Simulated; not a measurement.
# NbGe2P4 bilayer (AB) in a perpendicular field, part 2 of 4

What dipole does a perpendicular field induce in the NbGe2P4 bilayer (AB)? A positive field points along +c.

Plane-wave DFT, PBEsol-D3(BJ), built-in PAW.

So far. Step 2 (Relaxation): The lattice constant a goes from 3.580 to 3.522 Å.

## Step 3: Single point, field 0, start network

A sawtooth potential applies the field, turning back in the middle of the vacuum. With the dipole correction the typed value is the field outside the slab. The induced dipole is small, so the SCF threshold is tight.

The cell differs from the one that the last finished run ended in (c 72.623 → 39.761 Å).

input.yaml

```yaml
crystal:
  lattice:
    - [3.5221029891, 0.0, 0.0]
    - [-1.7610514946, 3.0502306633, 0.0]
    - [0.0, 0.0, 39.7611190365]
  atoms:
    - { symbol: P, position: [0.0, 0.0, 0.2263517783] }
    - { symbol: Ge, position: [0.3333333333, 0.6666666667, 0.2535780958] }
    - { symbol: P, position: [0.3333333333, 0.6666666667, 0.3115457636] }
    - { symbol: Nb, position: [0.0, 0.0, 0.3479229628] }
    - { symbol: P, position: [0.3333333333, 0.6666666667, 0.3839430263] }
    - { symbol: Ge, position: [0.3333333333, 0.6666666667, 0.4418584492] }
    - { symbol: P, position: [0.0, 0.0, 0.4695209595] }
    - { symbol: P, position: [0.3333333333, 0.6666666667, 0.5307362771] }
    - { symbol: Ge, position: [0.6666666667, 0.3333333333, 0.5580069497] }
    - { symbol: P, position: [0.6666666667, 0.3333333333, 0.6160299269] }
    - { symbol: Nb, position: [0.3333333333, 0.6666666667, 0.6520722864] }
    - { symbol: P, position: [0.6666666667, 0.3333333333, 0.6884495277] }
    - { symbol: Ge, position: [0.6666666667, 0.3333333333, 0.7464067981] }
    - { symbol: P, position: [0.3333333333, 0.6666666667, 0.7736482217] }
kpoints:
  mp_grid: { grid: [18, 18, 1] }
  band_path:
    path: [[0, 0, 0], [0.5, 0, 0], [0.33333333, 0.33333333, 0], [0, 0, 0]]
    npoints: 16
hamiltonian:
  xc: pbesol
  dispersion: d3bj
scf:
  occupations: { method: fermi_dirac, width: 0.02585 }
  convergence: { dr2_threshold: 1.0e-10 }
efield:
  axis: 3
  dipole_correction: true
  ramp_position: 0.97
  ramp_width: 0.06
  amplitude: 0
output:
  dos: { projected: true, e_range: [-6, 5] }
  bader: true
  write_potential: true
  write_density: true
  volumetric_format: npy
  elf: true
```

Started as:

```console
$ dft run input.yaml --threads 4 --pin off --max-ram 12288MiB --backend cpu --events-out ev --progress --plain --runs-dir out
```

Numbers of over 12 decimals in the logs are rounded to 6 here.

The log of the run:

```text
[...]
Crystal: 14 atoms, lattice volume = 427.163 Å³
Basis set: ecut = 420 eV, 8287 PW (Γ)
Bands: 75, of which v1, the nominal top of the filled ones, is band 61 counted from 1 (60 counted from 0)
Symmetry: 6 space group operations
[...]
k-points: 37 of 324 (time reversal used)
[...]
SCF iter   1: F=—  HF=-31932.799268 eV  |F-HF|=—  |Δ(HF+E_count)|=         —  Δρ=5.43e-3  dr2=1.42e0  ethr=1.77e-3  p=0.007 e·Å  D=2.92e-3 V/Å  ΔV_dip=-0.12 eV  dr2_dipole=6.36e-1  V_vac-E_F(+/−)=5.53/5.65 eV  ⟨swp⟩=8.3  Hψ=13024  notcnv=0  defer=35
efield: sawtooth ramp at fractional position 0.9700 (set: `efield.ramp_position`, or a place that a band, a saddle search or an elastic batch's reference lends), width 0.0600; the density the first Hamiltonian is built on has a dipole p = 0.007 e·Å; the dipole correction subtracts the counter field D = 2.92e-3 V/Å, which shifts the + side's vacuum level by -0.12 eV against the − side's; the planar-averaged density in the ramp window peaks in size at 1.1e-5 e/Å³
[...]
SCF iter   2: F=—  HF=-31932.778054 eV  |F-HF|=—  |Δ(HF+E_count)|=   2.12e-2  Δρ=2.75e-3  dr2=3.58e-1  ethr=1.16e-3  p=-0.002 e·Å  D=-9.38e-4 V/Å  ΔV_dip=0.04 eV  dr2_dipole=1.25e-1  V_vac-E_F(+/−)=5.60/5.57 eV  ⟨swp⟩=2.2  Hψ=3495  notcnv=0  defer=239
[...]
SCF iter  12: F=-31932.759943 eV  HF=-31932.759943 eV  |F-HF|=3.27e-11  |Δ(HF+E_count)|=  1.42e-10  Δρ=6.12e-8  dr2=5.95e-11  ethr=1.00e-12  p=-0.002 e·Å  D=-6.87e-4 V/Å  ΔV_dip=0.03 eV  dr2_dipole=1.09e-11  V_vac-E_F(+/−)=5.63/5.61 eV  ⟨swp⟩=12.6  Hψ=10421  notcnv=0
SCF 1 converged in 12 iterations: F = -31932.759943 eV  dr2 = 5.95e-11
[...]
NSCF: frozen V_eff on 49 k-points
efield: sawtooth ramp at fractional position 0.9700 (kept from the solve that this one continues, or follows in the run), width 0.0600; the density the first Hamiltonian is built on has a dipole p = -0.002 e·Å; the dipole correction subtracts the counter field D = -6.87e-4 V/Å, which shifts the + side's vacuum level by +0.03 eV against the − side's; the planar-averaged density in the ramp window peaks in size at 1.2e-5 e/Å³
[...]
SCF converged after 12 iterations
Free energy (F): -31932.759943 eV
[...]
Internal energy: -31932.747975 eV  (E = F + TS)
E sigma→0 (E₀):  -31932.753959 eV
Entropy (-TS):   -0.011968 eV (-0.855 meV/atom)
Fermi energy:    3.450251 eV
Dipole field:    D = -0.000691 V/Å  (p = -0.001630 e·Å, saw-weighted, corrected)
Work function:   Φ+ = 5.6333 eV   Φ− = 5.6058 eV
Levels:          The Fermi level and band energies are counted from a zero that moves with the ramp; work functions are not
[...]
--- Band table (eV; the first three rows and the last of 37) ---
  k-point 0: bands = [... 57 lower, 3.2560, 3.2844, 3.2844, 3.7754, 4.5566, 6.2130, 6.2791, 6.4723, ... 10 higher]
  k-point 1: bands = [... 57 lower, 3.1721, 3.2034, 3.3384, 3.8276, 4.5035, 6.3041, 6.4188, 6.5583, ... 10 higher]
  k-point 2: bands = [... 57 lower, 2.9827, 2.9976, 3.3507, 3.8298, 4.2787, 6.1427, 6.2228, 6.2973, ... 10 higher]
  k-point 36: bands = [... 57 lower, 1.9926, 2.7783, 2.8058, 4.1634, 4.2473, 4.7544, 5.1663, 5.1703, ... 10 higher]
--- Bader charges: 14 sites ---
  site symbol  charge [e]  shift [e]
     0      P     -0.4549     0.0020
     1     Ge      0.6255     0.0030
     2      P     -0.8239     0.0023
     3     Nb      1.3073     0.0027
     4      P     -0.8194     0.0024
     5     Ge      0.6154     0.0031
     6      P     -0.4496     0.0021
     7      P     -0.4430     0.0019
     8     Ge      0.6072     0.0030
     9      P     -0.8182     0.0024
    10     Nb      1.3066     0.0027
    11      P     -0.8233     0.0023
    12     Ge      0.6253     0.0030
    13      P     -0.4549     0.0020
  estimated error of the sums over rays = 9.2e-4 e
```

Elapsed: 79 s, on 4 threads of Intel Xeon Platinum 8375C at 2.90GHz (Ice Lake), shared host; peak memory 2.2 GiB.

This step gave:

```yaml
energy_at_zero_smearing: -31932.7540 eV
work_function_upper_face: 5.633 eV
work_function_lower_face: 5.606 eV
dipole_along_the_normal: -0.001630 e·Å
step_between_the_vacuum_levels: 0.02746 eV
```

Running mean over a fixed 2.5 Å (it still follows the layers) of the planar mean; the ramp of the sawtooth is left out. Electron's electrostatic potential energy less the Fermi level against z:

| z (Å) | electron's electrostatic potential energy less the Fermi level (eV) |
| --- | --- |
| 4 | 5.61 |
| 5 | 5.60 |
| 6 | 5.57 |
| 7 | 4.93 |
| 8 | -0.0545 |
| 9 | -5.85 |
| 10 | -6.58 |
| 11 | -3.28 |
| 12 | -3.73 |
| 13 | -9.34 |
| 14 | -9.91 |
| 15 | -7.51 |
| 16 | -3.47 |
| 17 | -3.95 |
| 18 | -7.71 |
| 19 | -4.78 |
| 20 | -3.08 |
| 21 | -5.78 |
| 22 | -7.14 |
| 23 | -3.46 |
| 24 | -3.60 |
| 25 | -8.95 |
| 26 | -9.85 |
| 27 | -8.05 |
| 28 | -3.35 |
| 29 | -3.50 |
| 30 | -7.29 |
| 31 | -4.60 |
| 32 | 1.53 |
| 33 | 5.30 |
| 34 | 5.62 |
| 35 | 5.63 |
| 36 | 5.63 |

The density of states has structure finer than the step of the table below, so its rows give means over 0.2 eV, whole bins alone (the curve runs from -6 to 1.99 eV). Peaks (eV: height): -4.29: 14.0, -2.25: 16.4, -1.67: 14.3, -1.56: 18.5, -1.45: 16.4, -1.18: 13.9, -0.71: 14.1.

The density of states by energy, zero at the Fermi level; means over each step:

| energy (eV) | density of states (states/eV a cell) |
| --- | --- |
| -5.8 | 0.931 |
| -5.6 | 2.47 |
| -5.4 | 0.509 |
| -5.2 | 1.81 |
| -5.0 | 4.88 |
| -4.8 | 7.47 |
| -4.6 | 4.59 |
| -4.4 | 5.41 |
| -4.2 | 9.36 |
| -4.0 | 6.72 |
| -3.8 | 6.51 |
| -3.6 | 8.02 |
| -3.4 | 8.55 |
| -3.2 | 7.07 |
| -3.0 | 8.06 |
| -2.8 | 9.32 |
| -2.6 | 7.38 |
| -2.4 | 8.89 |
| -2.2 | 10.4 |
| -2.0 | 9.55 |
| -1.8 | 10.8 |
| -1.6 | 12.4 |
| -1.4 | 10.9 |
| -1.2 | 12.1 |
| -1.0 | 11.0 |
| -0.8 | 8.68 |
| -0.6 | 7.42 |
| -0.4 | 3.80 |
| -0.2 | 7.81 |
| 0.0 | 5.44 |
| 0.2 | 3.27 |
| 0.4 | 2.37 |
| 0.6 | 1.22 |
| 0.8 | 0.416 |
| 1.0 | 0.332 |
| 1.2 | 0.125 |
| 1.4 | 2.06 |
| 1.6 | 4.68 |
| 1.8 | 4.16 |

Projected DOS per atom over height of the atomic layer and energy from the Fermi level. Layers: P Ge P Nb P Ge P P Ge P Nb P Ge P from below.

Values in states/eV, 22 rows by 14 columns, each cell a mean:
```
0.29 0.27 0.15 0.52 0.19 0.35 0.29 0.37 0.39 0.16 0.53 0.16 0.26 0.28
0.09 0.11 0.10 0.43 0.20 0.43 0.38 0.17 0.24 0.18 0.34 0.08 0.10 0.07
0.00 0.00 0.00 0.03 0.01 0.01 0.03 0.03 0.01 0.01 0.03 0.00 0.00 0.00
0.01 0.00 0.01 0.19 0.03 0.02 0.05 0.06 0.02 0.04 0.24 0.02 0.01 0.01
0.08 0.04 0.08 0.83 0.08 0.06 0.09 0.09 0.06 0.09 0.82 0.08 0.04 0.08
0.17 0.09 0.26 1.71 0.23 0.10 0.14 0.17 0.10 0.27 1.72 0.29 0.10 0.18
0.29 0.12 0.31 0.89 0.31 0.11 0.30 0.33 0.12 0.33 0.87 0.33 0.13 0.32
0.57 0.17 0.79 0.87 0.86 0.21 0.71 0.76 0.24 0.76 0.95 0.75 0.18 0.60
1.06 0.27 1.40 1.24 0.93 0.26 0.62 0.67 0.28 0.98 1.25 1.38 0.26 1.01
1.44 0.35 0.84 1.07 0.94 0.28 0.64 0.66 0.29 1.09 1.07 0.85 0.35 1.36
1.08 0.40 0.88 1.13 0.83 0.36 0.64 0.61 0.37 0.80 1.07 0.94 0.44 1.23
0.81 0.48 0.70 0.78 0.75 0.43 0.88 0.84 0.43 0.68 0.78 0.70 0.46 0.78
0.69 0.46 0.57 0.64 0.65 0.40 0.75 0.67 0.41 0.55 0.62 0.47 0.45 0.64
0.54 0.41 0.48 0.72 0.65 0.45 0.83 0.77 0.51 0.68 0.78 0.57 0.48 0.56
0.50 0.44 0.54 0.71 0.55 0.40 0.56 0.58 0.39 0.57 0.71 0.54 0.39 0.48
0.43 0.36 0.71 0.80 0.81 0.39 0.57 0.51 0.36 0.78 0.75 0.65 0.35 0.42
0.44 0.46 0.73 0.47 0.41 0.28 0.36 0.40 0.32 0.51 0.53 0.76 0.47 0.46
0.40 0.48 0.56 0.48 0.63 0.46 0.53 0.52 0.42 0.55 0.40 0.50 0.45 0.38
0.40 0.44 0.36 0.30 0.47 0.54 0.53 0.57 0.56 0.56 0.39 0.46 0.48 0.42
0.11 0.12 0.15 0.17 0.30 0.47 0.54 0.54 0.41 0.20 0.10 0.09 0.08 0.08
0.17 0.15 0.14 0.05 0.07 0.08 0.16 0.16 0.08 0.07 0.05 0.14 0.16 0.17
0.12 0.11 0.05 0.02 0.02 0.06 0.08 0.07 0.06 0.02 0.02 0.05 0.11 0.11
```
Columns: height of the atomic layer (Å) from 9 to 30.8 (not evenly spaced); rows upwards: energy from the Fermi level (eV) from -5.96 to 1.96.

Electronic bands along the path, in eV, zero at the Fermi level:

| point | band 57 | band 58 | band 59 | band 60 | band 61 | band 62 | band 63 | band 64 |
| --- | --- | --- | --- | --- | --- | --- | --- | --- |
| Γ | -0.19 | -0.19 | -0.17 | -0.17 | 0.33 | 1.11 | 2.76 | 2.83 |
| halfway | -1.08 | -1.06 | -0.98 | -0.54 | -0.10 | -0.01 | 1.92 | 2.19 |
| M | -1.51 | -1.46 | -0.61 | -0.58 | -0.24 | -0.20 | 1.27 | 1.67 |
| halfway | -1.51 | -1.25 | -0.98 | -0.88 | 0.18 | 0.20 | 1.66 | 1.82 |
| K | -1.53 | -1.46 | -0.67 | -0.64 | 0.71 | 0.80 | 1.30 | 1.72 |
| halfway | -1.17 | -0.96 | -0.82 | -0.47 | -0.12 | -0.07 | 2.19 | 2.35 |
| Γ | -0.19 | -0.19 | -0.17 | -0.17 | 0.33 | 1.11 | 2.76 | 2.83 |

Valence density in the ca plane at fractional y = 0.667, with atoms of Ge and P and Nb within 0.2 Å of it. It is the smooth field of the valence electrons, not physical close to the nuclei.

Ten steps, logarithmic in the rise over the least value, from '0' (0 e/Å³) to '9' (37 e/Å³), each cell a mean:
```
00000000001111000000001111100000000111100000
00000000001111000000001111100000000111110000
00000000001111100000111111111000001111100000
00000000000112211011121111122111111211000011
00000000000125531112122111221221135521000112
00000000000148962221012111210122259941000121
00000000000137852121112111211121248741000122
00000000000113321111221111122211123321000012
00000000001111110001111111111100001111100001
```
Columns run along c (16.0 Å, from fractional 0.13 to 0.53 of the cell), rows up along a (3.5 Å). Atoms in or near the plane, at fractional coordinates: Ge at (0.25, 0.33), P at (0.31, 0.33), P at (0.38, 0.33), Ge at (0.44, 0.33), P at (0.53, 0.33).

ELF in the ca plane at fractional y = 0.667, with atoms of Ge and P and Nb within 0.2 Å of it. It is the smooth field of the valence electrons, not physical close to the nuclei.

Values, 5 rows by 16 columns, each cell a mean:
```
0.00 0.04 0.43 0.72 0.62 0.28 0.10 0.30 0.18 0.18 0.29 0.09 0.32 0.64 0.53 0.12
0.00 0.02 0.26 0.58 0.62 0.37 0.31 0.62 0.28 0.33 0.61 0.29 0.40 0.63 0.39 0.37
0.00 0.00 0.03 0.18 0.32 0.23 0.70 0.47 0.51 0.55 0.48 0.66 0.21 0.33 0.19 0.76
0.00 0.00 0.01 0.12 0.23 0.15 0.74 0.20 0.48 0.49 0.23 0.70 0.11 0.25 0.20 0.75
0.00 0.01 0.14 0.41 0.54 0.37 0.50 0.76 0.41 0.48 0.75 0.47 0.38 0.54 0.27 0.60
```
Columns run along c (16.0 Å, from fractional 0.13 to 0.53 of the cell), rows up along a (3.5 Å). Atoms in or near the plane, at fractional coordinates: Ge at (0.25, 0.33), P at (0.31, 0.33), P at (0.38, 0.33), Ge at (0.44, 0.33), P at (0.53, 0.33).

Electrostatic potential energy in the ca plane at fractional y = 0.667, with atoms of Ge and P and Nb within 0.2 Å of it. With pseudopotentials it is smooth inside the atoms' cores, unlike the true potential.

Ten even steps from '0' (-50 eV) to '9' (9 eV), each cell a mean:
```
99999999999999999999888999999999877789999999
99999999999999999999888999999999877789999999
99999999999999999999888889999999887889999999
99999999999999999999987667898767888887678987
99999999999999999999985334786202689862026874
99999999999999999999973113574000489840004753
99999999999999999999974223685000589850005763
99999999999999999999986445887535788875357885
99999999999999999999988888999888888888889998
```
Columns run along c (16.0 Å, from fractional 0.04 to 0.44 of the cell; values clipped at the 3rd and 97th percentile), rows up along a (3.5 Å). Atoms in or near the plane, at fractional coordinates: Ge at (0.25, 0.33), P at (0.31, 0.33), P at (0.38, 0.33).

The work function of the upper face is 5.63 eV.

## Step 4: Atoms held, field 0.03 V/Å

input.yaml: that of step 3 with these lines changed.

```diff
@@ -36,6 +36,4 @@
   ramp_width: 0.06
-  amplitude: 0
+  amplitude: 0.03
 output:
-  dos: { projected: true, e_range: [-6, 5] }
-  bader: true
   write_potential: true
@@ -43,2 +41 @@
   volumetric_format: npy
-  elf: true
```

The log of the run:

```text
[...]
Crystal: 14 atoms, lattice volume = 427.163 Å³
Basis set: ecut = 420 eV, 8287 PW (Γ)
Bands: 75, of which v1, the nominal top of the filled ones, is band 61 counted from 1 (60 counted from 0)
Symmetry: 6 space group operations
[...]
k-points: 37 of 324 (time reversal used)
[...]
k-point 0: bands = [... 57 lower, 3.2530, 3.2874, 3.2874, 3.7755, 4.5566, 6.2129, 6.2793, 6.4680, ... 10 higher]
  k-point 1: bands = [... 57 lower, 3.1697, 3.2059, 3.3385, 3.8276, 4.5035, 6.3040, 6.4188, 6.5569, ... 10 higher]
  k-point 2: bands = [... 57 lower, 2.9824, 2.9992, 3.3510, 3.8296, 4.2787, 6.1426, 6.2224, 6.2971, ... 10 higher]
  k-point 36: bands = [... 57 lower, 1.9951, 2.7752, 2.8088, 4.1632, 4.2475, 4.7548, 5.1658, 5.1704, ... 10 higher]
[key lines of the parts left out:]
SCF converged after 13 iterations
Free energy (F): -31932.760532 eV
Fermi energy:    3.450203 eV
Dipole field:    D = 0.017315 V/Å  (p = 0.040875 e·Å, saw-weighted, corrected)
```

The job ended after 50 s (4 threads; peak memory 2 GiB).

The dipole is 0.0409 e·Å, 0.0425 e·Å from its value without field.

## Step 5: Atoms held, field -0.03 V/Å

input.yaml: that of step 4 with these lines changed.

```diff
@@ -36,3 +36,3 @@
   ramp_width: 0.06
-  amplitude: 0.03
+  amplitude: -0.03
 output:
```

The log of the run:

```text
[...]
Crystal: 14 atoms, lattice volume = 427.163 Å³
Basis set: ecut = 420 eV, 8287 PW (Γ)
Bands: 75, of which v1, the nominal top of the filled ones, is band 61 counted from 1 (60 counted from 0)
Symmetry: 6 space group operations
[...]
k-points: 37 of 324 (time reversal used)
[...]
k-point 0: bands = [... 57 lower, 3.2586, 3.2817, 3.2817, 3.7753, 4.5566, 6.2131, 6.2789, 6.4760, ... 10 higher]
  k-point 1: bands = [... 57 lower, 3.1743, 3.2012, 3.3382, 3.8276, 4.5035, 6.3042, 6.4187, 6.5591, ... 10 higher]
  k-point 2: bands = [... 57 lower, 2.9828, 2.9963, 3.3505, 3.8299, 4.2786, 6.1428, 6.2230, 6.2973, ... 10 higher]
  k-point 36: bands = [... 57 lower, 1.9900, 2.7814, 2.8028, 4.1635, 4.2471, 4.7539, 5.1668, 5.1702, ... 10 higher]
[key lines of the parts left out:]
SCF converged after 14 iterations
Free energy (F): -31932.760629 eV
Fermi energy:    3.450261 eV
Dipole field:    D = -0.018685 V/Å  (p = -0.044108 e·Å, saw-weighted, corrected)
```

Run time: 50 s. Hardware: 4 threads; peak memory 1.9 GiB; 3.3 min of CPU time.

The dipole is -0.0441 e·Å, -0.0425 e·Å from its value without field.

## Step 6: Atoms held, field 0.15 V/Å

input.yaml: that of step 5 with these lines changed.

```diff
@@ -34,5 +34,5 @@
   dipole_correction: true
-  ramp_position: 0.97
-  ramp_width: 0.06
-  amplitude: -0.03
+  ramp_position: 0.9691
+  ramp_width: 0.0619
+  amplitude: 0.15
 output:
```

The log of the run:

```text
[...]
Crystal: 14 atoms, lattice volume = 427.163 Å³
Basis set: ecut = 420 eV, 8287 PW (Γ)
Bands: 75, of which v1, the nominal top of the filled ones, is band 61 counted from 1 (60 counted from 0)
Symmetry: 6 space group operations
[...]
k-points: 37 of 324 (time reversal used)
[...]
k-point 0: bands = [... 57 lower, 3.2446, 3.3002, 3.3002, 3.7756, 4.5559, 6.2118, 6.2792, 6.4493, ... 10 higher]
  k-point 1: bands = [... 57 lower, 3.1581, 3.2173, 3.3383, 3.8272, 4.5029, 6.3031, 6.4182, 6.5486, ... 10 higher]
  k-point 2: bands = [... 57 lower, 2.9810, 3.0072, 3.3513, 3.8287, 4.2784, 6.1416, 6.2188, 6.2942, ... 10 higher]
  k-point 36: bands = [... 57 lower, 2.0045, 2.7624, 2.8205, 4.1620, 4.2476, 4.7560, 5.1630, 5.1703, ... 10 higher]
[key lines of the parts left out:]
SCF converged after 14 iterations
Free energy (F): -31932.775634 eV
Fermi energy:    3.449493 eV
Dipole field:    D = 0.089315 V/Å  (p = 0.210841 e·Å, saw-weighted, corrected)
```

Run time: 50 s. Hardware: 4 threads; peak memory 2 GiB; 3.3 min of CPU time.

The dipole is 0.211 e·Å, 0.212 e·Å from its value without field.

## Step 7: Atoms held, field 0.25 V/Å

input.yaml: that of step 6 with these lines changed.

```diff
@@ -36,3 +36,3 @@
   ramp_width: 0.0619
-  amplitude: 0.15
+  amplitude: 0.25
 output:
```

The log of the run:

```text
[...]
Crystal: 14 atoms, lattice volume = 427.163 Å³
Basis set: ecut = 420 eV, 8287 PW (Γ)
Bands: 75, of which v1, the nominal top of the filled ones, is band 61 counted from 1 (60 counted from 0)
Symmetry: 6 space group operations
[...]
k-points: 37 of 324 (time reversal used)
[...]
k-point 0: bands = [... 57 lower, 3.2429, 3.3110, 3.3110, 3.7754, 4.5549, 6.2104, 6.2783, 6.4326, ... 10 higher]
  k-point 1: bands = [... 57 lower, 3.1477, 3.2273, 3.3376, 3.8267, 4.5020, 6.3018, 6.4170, 6.5392, ... 10 higher]
  k-point 2: bands = [... 57 lower, 2.9791, 3.0148, 3.3510, 3.8276, 4.2776, 6.1403, 6.2134, 6.2903, ... 10 higher]
  k-point 36: bands = [... 57 lower, 2.0117, 2.7514, 2.8299, 4.1605, 4.2472, 4.7565, 5.1601, 5.1698, ... 10 higher]
[key lines of the parts left out:]
SCF converged after 14 iterations
Free energy (F): -31932.803800 eV
Fermi energy:    3.448439 eV
Dipole field:    D = 0.149324 V/Å  (p = 0.352502 e·Å, saw-weighted, corrected)
```

Run time: 50 s. Hardware: 4 threads; peak memory 2 GiB.

The dipole is 0.353 e·Å, 0.354 e·Å from its value without field.

## Step 8: Single point, field -0.25 V/Å

input.yaml: that of step 7 with these lines changed.

```diff
@@ -36,4 +36,6 @@
   ramp_width: 0.0619
-  amplitude: 0.25
+  amplitude: -0.25
 output:
+  dos: { projected: true, e_range: [-6, 5] }
+  bader: true
   write_potential: true
@@ -41 +43,2 @@
   volumetric_format: npy
+  elf: true
```

The log of the run:

```text
[...]
Crystal: 14 atoms, lattice volume = 427.163 Å³
Basis set: ecut = 420 eV, 8287 PW (Γ)
Bands: 75, of which v1, the nominal top of the filled ones, is band 61 counted from 1 (60 counted from 0)
Symmetry: 6 space group operations
[...]
k-points: 37 of 324 (time reversal used)
[...]
2      P     -0.8247     0.0023
     3     Nb      1.3083     0.0027
     4      P     -0.8193     0.0024
     5     Ge      0.6154     0.0031
     6      P     -0.4502     0.0021
     7      P     -0.4424     0.0019
     8     Ge      0.6071     0.0030
     9      P     -0.8182     0.0024
    10     Nb      1.3056     0.0027
    11      P     -0.8225     0.0023
    12     Ge      0.6266     0.0029
    13      P     -0.4708     0.0020
  estimated error of the sums over rays = 9.5e-4 e
[key lines of the parts left out:]
SCF converged after 14 iterations
Free energy (F): -31932.804610 eV
Fermi energy:    3.449311 eV
Dipole field:    D = -0.150688 V/Å  (p = -0.355721 e·Å, saw-weighted, corrected)
```

Elapsed: 83 s, on 4 threads; peak memory 2.2 GiB.

The dipole is -0.356 e·Å, -0.354 e·Å from its value without field.

(Continued in part 3 of 4.)

[Logs are printed without paths, hosts, clocks, repeated set-up lines and the standing remarks that a program may print on its own settings, such as how far it seeks lower states.]

[Hosts, paths, dates, database ids (printed as entryN), source tags and the programs' standing remarks are cut or masked in the printed files.]

[Maps of the electrostatic potential energy from the program leave out the sawtooth potential of an applied field or a dipole correction, so their vacuum need not be flat; planar profiles and work functions include it.]

[The density of states shown here was stored with 400 of the rows of the run's finer table, so its peaks can read low, often by over a quarter, or be missed, and its means over a window can be off by a tenth or more.]
